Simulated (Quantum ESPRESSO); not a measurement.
# 1T-CdCl2, 1 layer: a series in biaxial strain, part 4 of 6

Aim: how the results for 1T-CdCl2, 1 layer change with biaxial strain.

Quantum ESPRESSO 7.5; plane-wave DFT, PBE, GBRV ultrasoft pseudopotentials.

So far. Step 3 (Relaxing the ions, -4 %): The relaxation lowers the energy by 14 meV an atom. Step 6 (Bands along a path, -4 %): Along this path the valence top lies at Γ and the conduction bottom at Γ.

## 7. Relaxation with pw.x, -3 %

Input file m1.relax.in:

```
&control
  prefix = 'm1.relax'
  outdir = './out'
  pseudo_dir = './pseudo'
  nstep = 40
  forc_conv_thr = 0.0003
  calculation = 'relax'
  tstress = .true.
/
&system
  ibrav = 0
  nat = 3
  ntyp = 2
  ecutwfc = 50
  ecutrho = 250
  occupations = 'smearing'
  smearing = 'fd'
  degauss = 0.002
/
&electrons
  conv_thr = 1e-09
  mixing_beta = 0.4
  electron_maxstep = 120
  mixing_mode = 'plain'
/
&ions
/
ATOMIC_SPECIES
  Cl  35.4500  cl_pbe_v1.4.uspp.F.UPF
  Cd  112.4140  cd_pbe_v1.uspp.F.UPF
CELL_PARAMETERS angstrom
  3.77815441350000 0.00000000000000 0.00000000000000
  -1.88907720675000 3.27197770136000 0.00000000000000
  0.00000000000000 0.00000000000000 16.78885438200000
ATOMIC_POSITIONS crystal
  Cl  0.666666666700 0.333333333300 0.413830310600
  Cd  0.000000000000 0.000000000000 0.500000000000
  Cl  0.333333333300 0.666666666700 0.586169689400
K_POINTS automatic
  12 12 1 0 0 0
```

The run is started by

```console
$ OMP_NUM_THREADS=1 mpirun -n 4 pw.x -nk 4 -in m1.relax.in > m1.relax.out
```

Output:

```text
[banner, memory and clock lines left out]
Program PWSCF v.7.5 starts
[...]
Message from routine setup:
[...]
number of electrons       =        26.00
     number of Kohn-Sham states=           17
     kinetic-energy cutoff     =      50.0000  Ry
     charge density cutoff     =     250.0000  Ry
[...]
number of k points=    19  Fermi-Dirac smearing, width (Ry)=  0.0020
[...]
Dense  grid:    93321 G-vectors     FFT dimensions: (  36,  36, 160)
[...]
negative rho (up, down):  5.111E-02 0.000E+00
     Starting wfcs are   17 randomized atomic wfcs
[...]
negative rho (up, down):  5.036E-02 0.000E+00
[...]
estimated scf accuracy    <       0.04196616 Ry
[...]
negative rho (up, down):  4.985E-02 0.000E+00
[...]
estimated scf accuracy    <       0.00597956 Ry
[...]
negative rho (up, down):  4.951E-02 0.000E+00
[...]
estimated scf accuracy    <       0.00152003 Ry
[...]
negative rho (up, down):  4.941E-02 0.000E+00
[...]
estimated scf accuracy    <       0.00012063 Ry
[...]
negative rho (up, down):  4.942E-02 0.000E+00
[...]
estimated scf accuracy    <       0.00000682 Ry
[...]
negative rho (up, down):  4.942E-02 0.000E+00
[...]
estimated scf accuracy    <       0.00000055 Ry
[...]
negative rho (up, down):  4.942E-02 0.000E+00
[...]
estimated scf accuracy    <       0.00000006 Ry
[...]
negative rho (up, down):  4.941E-02 0.000E+00
[...]
estimated scf accuracy    <       0.00000002 Ry
[...]
negative rho (up, down):  4.941E-02 0.000E+00
[...]
the Fermi energy is    -2.8643 ev
!    total energy              =    -181.54413826 Ry
     estimated scf accuracy    <          2.3E-10 Ry
     smearing contrib. (-TS)   =       0.00000000 Ry
     internal energy E=F+TS    =    -181.54413826 Ry
[...]
one-electron contribution =    -617.13772099 Ry
     hartree contribution      =     318.53059162 Ry
     xc contribution           =     -58.35836762 Ry
     ewald contribution        =     175.42135873 Ry
     convergence has been achieved in   9 iterations
     negative rho (up, down):  4.941E-02 0.000E+00
[...]
Total force =     0.021087     Total SCF correction =     0.000006
[...]
negative rho (up, down):  4.941E-02 0.000E+00
[...]
negative rho (up, down):  4.970E-02 0.000E+00
[...]
negative rho (up, down):  4.966E-02 0.000E+00
[...]
estimated scf accuracy    <       0.00000860 Ry
[...]
negative rho (up, down):  4.964E-02 0.000E+00
[...]
estimated scf accuracy    <       0.00000070 Ry
[...]
negative rho (up, down):  4.961E-02 0.000E+00
[...]
estimated scf accuracy    <       0.00000019 Ry
[...]
negative rho (up, down):  4.961E-02 0.000E+00
[...]
estimated scf accuracy    <       0.00000002 Ry
[...]
negative rho (up, down):  4.961E-02 0.000E+00
[...]
estimated scf accuracy    <          1.6E-09 Ry
[...]
negative rho (up, down):  4.960E-02 0.000E+00
[...]
the Fermi energy is    -2.8586 ev
!    total energy              =    -181.54455338 Ry
     estimated scf accuracy    <          1.2E-10 Ry
     smearing contrib. (-TS)   =       0.00000000 Ry
     internal energy E=F+TS    =    -181.54455338 Ry
[...]
one-electron contribution =    -615.64318241 Ry
     hartree contribution      =     317.78015882 Ry
     xc contribution           =     -58.35283350 Ry
     ewald contribution        =     174.67130371 Ry
     convergence has been achieved in   6 iterations
     negative rho (up, down):  4.960E-02 0.000E+00
[...]
Total force =     0.018269     Total SCF correction =     0.000015
[...]
negative rho (up, down):  4.960E-02 0.000E+00
[...]
WARNING: bfgs curvature condition failed, Theta= 0.923
[...]
negative rho (up, down):  4.983E-02 0.000E+00
[...]
negative rho (up, down):  4.978E-02 0.000E+00
[...]
estimated scf accuracy    <       0.00001069 Ry
[...]
negative rho (up, down):  4.975E-02 0.000E+00
[...]
estimated scf accuracy    <       0.00000089 Ry
[...]
negative rho (up, down):  4.973E-02 0.000E+00
[...]
estimated scf accuracy    <       0.00000024 Ry
[...]
negative rho (up, down):  4.972E-02 0.000E+00
[...]
estimated scf accuracy    <       0.00000002 Ry
[...]
negative rho (up, down):  4.972E-02 0.000E+00
[...]
estimated scf accuracy    <          2.0E-09 Ry
[...]
negative rho (up, down):  4.972E-02 0.000E+00
[...]
estimated scf accuracy    <          1.5E-10 Ry
[...]
negative rho (up, down):  4.972E-02 0.000E+00
[...]
the Fermi energy is    -2.8528 ev
!    total energy              =    -181.54494133 Ry
     estimated scf accuracy    <          3.2E-11 Ry
     smearing contrib. (-TS)   =       0.00000000 Ry
     internal energy E=F+TS    =    -181.54494133 Ry
[...]
one-electron contribution =    -613.99895402 Ry
     hartree contribution      =     316.95466362 Ry
     xc contribution           =     -58.34680352 Ry
     ewald contribution        =     173.84615260 Ry
     convergence has been achieved in   7 iterations
     negative rho (up, down):  4.972E-02 0.000E+00
[...]
Total force =     0.015187     Total SCF correction =     0.000016
[...]
negative rho (up, down):  4.972E-02 0.000E+00
[...]
negative rho (up, down):  4.975E-02 0.000E+00
[...]
negative rho (up, down):  4.968E-02 0.000E+00
[...]
estimated scf accuracy    <       0.00002464 Ry
[...]
negative rho (up, down):  4.964E-02 0.000E+00
[...]
estimated scf accuracy    <       0.00000205 Ry
[...]
negative rho (up, down):  4.960E-02 0.000E+00
[...]
estimated scf accuracy    <       0.00000055 Ry
[...]
negative rho (up, down):  4.959E-02 0.000E+00
[...]
estimated scf accuracy    <       0.00000005 Ry
[...]
negative rho (up, down):  4.959E-02 0.000E+00
[...]
estimated scf accuracy    <          4.4E-09 Ry
[...]
negative rho (up, down):  4.959E-02 0.000E+00
[...]
estimated scf accuracy    <          2.1E-10 Ry
[...]
negative rho (up, down):  4.958E-02 0.000E+00
[...]
the Fermi energy is    -2.8448 ev
!    total energy              =    -181.54539043 Ry
     estimated scf accuracy    <          3.5E-11 Ry
     smearing contrib. (-TS)   =       0.00000000 Ry
     internal energy E=F+TS    =    -181.54539043 Ry
[...]
one-electron contribution =    -611.53167990 Ry
     hartree contribution      =     315.71580057 Ry
     xc contribution           =     -58.33781570 Ry
     ewald contribution        =     172.60830460 Ry
     convergence has been achieved in   7 iterations
     negative rho (up, down):  4.958E-02 0.000E+00
[...]
Total force =     0.010642     Total SCF correction =     0.000016
[...]
negative rho (up, down):  4.958E-02 0.000E+00
[...]
negative rho (up, down):  4.959E-02 0.000E+00
[...]
negative rho (up, down):  4.947E-02 0.000E+00
[...]
estimated scf accuracy    <       0.00006028 Ry
[...]
negative rho (up, down):  4.940E-02 0.000E+00
[...]
estimated scf accuracy    <       0.00000544 Ry
[...]
negative rho (up, down):  4.933E-02 0.000E+00
[...]
estimated scf accuracy    <       0.00000144 Ry
[...]
negative rho (up, down):  4.932E-02 0.000E+00
[...]
estimated scf accuracy    <       0.00000017 Ry
[...]
negative rho (up, down):  4.931E-02 0.000E+00
[...]
estimated scf accuracy    <       0.00000001 Ry
[...]
negative rho (up, down):  4.931E-02 0.000E+00
[...]
estimated scf accuracy    <          7.1E-10 Ry
[...]
negative rho (up, down):  4.931E-02 0.000E+00
[...]
estimated scf accuracy    <          1.3E-10 Ry
[...]
negative rho (up, down):  4.930E-02 0.000E+00
[...]
the Fermi energy is    -2.8349 ev
!    total energy              =    -181.54577123 Ry
     estimated scf accuracy    <          2.6E-11 Ry
     smearing contrib. (-TS)   =       0.00000000 Ry
     internal energy E=F+TS    =    -181.54577123 Ry
[...]
one-electron contribution =    -607.82932512 Ry
     hartree contribution      =     313.85660658 Ry
     xc contribution           =     -58.32448636 Ry
     ewald contribution        =     170.75143368 Ry
     convergence has been achieved in   8 iterations
     negative rho (up, down):  4.930E-02 0.000E+00
[...]
Total force =     0.003980     Total SCF correction =     0.000017
[...]
negative rho (up, down):  4.930E-02 0.000E+00
[...]
negative rho (up, down):  4.921E-02 0.000E+00
[...]
negative rho (up, down):  4.915E-02 0.000E+00
[...]
estimated scf accuracy    <       0.00002112 Ry
[...]
negative rho (up, down):  4.911E-02 0.000E+00
[...]
estimated scf accuracy    <       0.00000182 Ry
[...]
negative rho (up, down):  4.908E-02 0.000E+00
[...]
estimated scf accuracy    <       0.00000048 Ry
[...]
negative rho (up, down):  4.907E-02 0.000E+00
[...]
estimated scf accuracy    <       0.00000005 Ry
[...]
negative rho (up, down):  4.907E-02 0.000E+00
[...]
estimated scf accuracy    <          3.9E-09 Ry
[...]
negative rho (up, down):  4.906E-02 0.000E+00
[...]
estimated scf accuracy    <          1.5E-10 Ry
[...]
negative rho (up, down):  4.906E-02 0.000E+00
[...]
estimated scf accuracy    <          4.7E-11 Ry
[...]
negative rho (up, down):  4.906E-02 0.000E+00
[...]
the Fermi energy is    -2.8301 ev
!    total energy              =    -181.54583447 Ry
     estimated scf accuracy    <          2.3E-12 Ry
     smearing contrib. (-TS)   =       0.00000000 Ry
     internal energy E=F+TS    =    -181.54583447 Ry
[...]
one-electron contribution =    -605.61649975 Ry
     hartree contribution      =     312.74537285 Ry
     xc contribution           =     -58.31660494 Ry
     ewald contribution        =     169.64189737 Ry
     convergence has been achieved in   8 iterations
     negative rho (up, down):  4.906E-02 0.000E+00
[...]
Total force =     0.000084     Total SCF correction =     0.000001
[...]
negative rho (up, down):  4.906E-02 0.000E+00
[...]
```

The job ended after 1.8 min (4 MPI ranks of Arm Neoverse V1, shared host; peak memory 0.59 GiB; 7.1 min of CPU time).

Relaxation path:

| step | energy less that of the first step (eV) | largest force (eV/Å) |
| --- | --- | --- |
| 1 | 0.0000 | 0.3834 |
| 2 | -0.0056 | 0.3321 |
| 3 | -0.0109 | 0.2761 |
| 4 | -0.0170 | 0.1935 |
| 5 | -0.0222 | 0.0724 |
| 6 | -0.0231 | 0.0015 |

The atoms that moved most (Å):

| atom | dx | dy | dz | length |
| --- | --- | --- | --- | --- |
| Cl1 | 0.000 | 0.000 | -0.061 | 0.061 |
| Cl3 | 0.000 | 0.000 | 0.061 | 0.061 |

Final coordinates:

```
CELL_PARAMETERS angstrom
3.77815 0.00000 0.00000
-1.88908 3.27198 0.00000
0.00000 0.00000 16.78885
ATOMIC_POSITIONS crystal
Cl 0.66667 0.33333 0.41021
Cd 0.00000 0.00000 0.50000
Cl 0.33333 0.66667 0.58979
```

The relaxation lowers the energy by 8 meV an atom.

This step gave:

- free energy: -2470.0569 eV
- Fermi energy: -2.830 eV

## 8. SCF with pw.x, -3 %

Input file m1.scf.in:

```
&control
  prefix = 'm1.scf'
  outdir = './out'
  pseudo_dir = './pseudo'
  calculation = 'scf'
  tprnfor = .true.
/
&system
  ibrav = 0
  nat = 3
  ntyp = 2
  ecutwfc = 40
  ecutrho = 200
  occupations = 'smearing'
  smearing = 'fd'
  degauss = 0.002
  nbnd = 17
/
&electrons
  conv_thr = 1e-09
  mixing_beta = 0.4
  electron_maxstep = 120
  mixing_mode = 'plain'
/
ATOMIC_SPECIES
  Cl  35.4500  cl_pbe_v1.4.uspp.F.UPF
  Cd  112.4140  cd_pbe_v1.uspp.F.UPF
CELL_PARAMETERS angstrom
  3.77815441350000 0.00000000000000 0.00000000000000
  -1.88907720675000 3.27197770136000 0.00000000000000
  0.00000000000000 0.00000000000000 16.78885438200000
ATOMIC_POSITIONS crystal
  Cl  0.666666666700 0.333333333300 0.410209520400
  Cd  0.000000000000 0.000000000000 0.500000000000
  Cl  0.333333333300 0.666666666700 0.589790479600
K_POINTS automatic
  12 12 1 0 0 0
```

The run is started by

```console
$ OMP_NUM_THREADS=1 mpirun -n 4 pw.x -nk 4 -in m1.scf.in > m1.scf.out
```

Output:

```text
[banner, memory and clock lines left out]
Program PWSCF v.7.5 starts
[...]
Message from routine setup:
[...]
number of electrons       =        26.00
     number of Kohn-Sham states=           17
     kinetic-energy cutoff     =      40.0000  Ry
     charge density cutoff     =     200.0000  Ry
[...]
number of k points=    19  Fermi-Dirac smearing, width (Ry)=  0.0020
[...]
Dense  grid:    66713 G-vectors     FFT dimensions: (  36,  36, 144)
[...]
negative rho (up, down):  5.329E-02 0.000E+00
     Starting wfcs are   17 randomized atomic wfcs
[...]
negative rho (up, down):  5.270E-02 0.000E+00
[...]
estimated scf accuracy    <       0.04269215 Ry
[...]
negative rho (up, down):  5.227E-02 0.000E+00
[...]
estimated scf accuracy    <       0.00644045 Ry
[...]
negative rho (up, down):  5.183E-02 0.000E+00
[...]
estimated scf accuracy    <       0.00164666 Ry
[...]
negative rho (up, down):  5.169E-02 0.000E+00
[...]
estimated scf accuracy    <       0.00014013 Ry
[...]
negative rho (up, down):  5.168E-02 0.000E+00
[...]
estimated scf accuracy    <       0.00000721 Ry
[...]
negative rho (up, down):  5.168E-02 0.000E+00
[...]
estimated scf accuracy    <       0.00000059 Ry
[...]
negative rho (up, down):  5.167E-02 0.000E+00
[...]
estimated scf accuracy    <       0.00000007 Ry
[...]
negative rho (up, down):  5.167E-02 0.000E+00
[...]
estimated scf accuracy    <       0.00000002 Ry
[...]
negative rho (up, down):  5.167E-02 0.000E+00
[...]
the Fermi energy is    -2.8302 ev
!    total energy              =    -181.54483916 Ry
     estimated scf accuracy    <          7.7E-10 Ry
     smearing contrib. (-TS)   =       0.00000000 Ry
     internal energy E=F+TS    =    -181.54483916 Ry
[...]
one-electron contribution =    -605.61509449 Ry
     hartree contribution      =     312.74495690 Ry
     xc contribution           =     -58.31659899 Ry
     ewald contribution        =     169.64189742 Ry
     convergence has been achieved in   9 iterations
     negative rho (up, down):  5.167E-02 0.000E+00
[...]
Total force =     0.000088     Total SCF correction =     0.000089
[...]
```

The job ended after 14 s (4 MPI ranks; peak memory 0.4 GiB).

This step gave:

| Quantity | Value |
| --- | --- |
| free energy | -2470.0434 eV |
| valence top, on the run's zero | -3.989 eV |
| conduction bottom, on the run's zero | -0.06443 eV |
| gap by band count | 3.925 eV |

[end of part 4 of 6]

[Logs are printed without paths, hosts, clocks, repeated set-up lines and the standing remarks that a program may print on its own settings, such as how far it seeks lower states.]

[Hosts, paths, dates, database ids (printed as entryN), source tags and the programs' standing remarks are cut or masked in the printed files.]

[Maps of the electrostatic potential energy from the unnamed code leave out the sawtooth potential of an applied field or a dipole correction, so their vacuum need not be flat; planar profiles and work functions include it.]
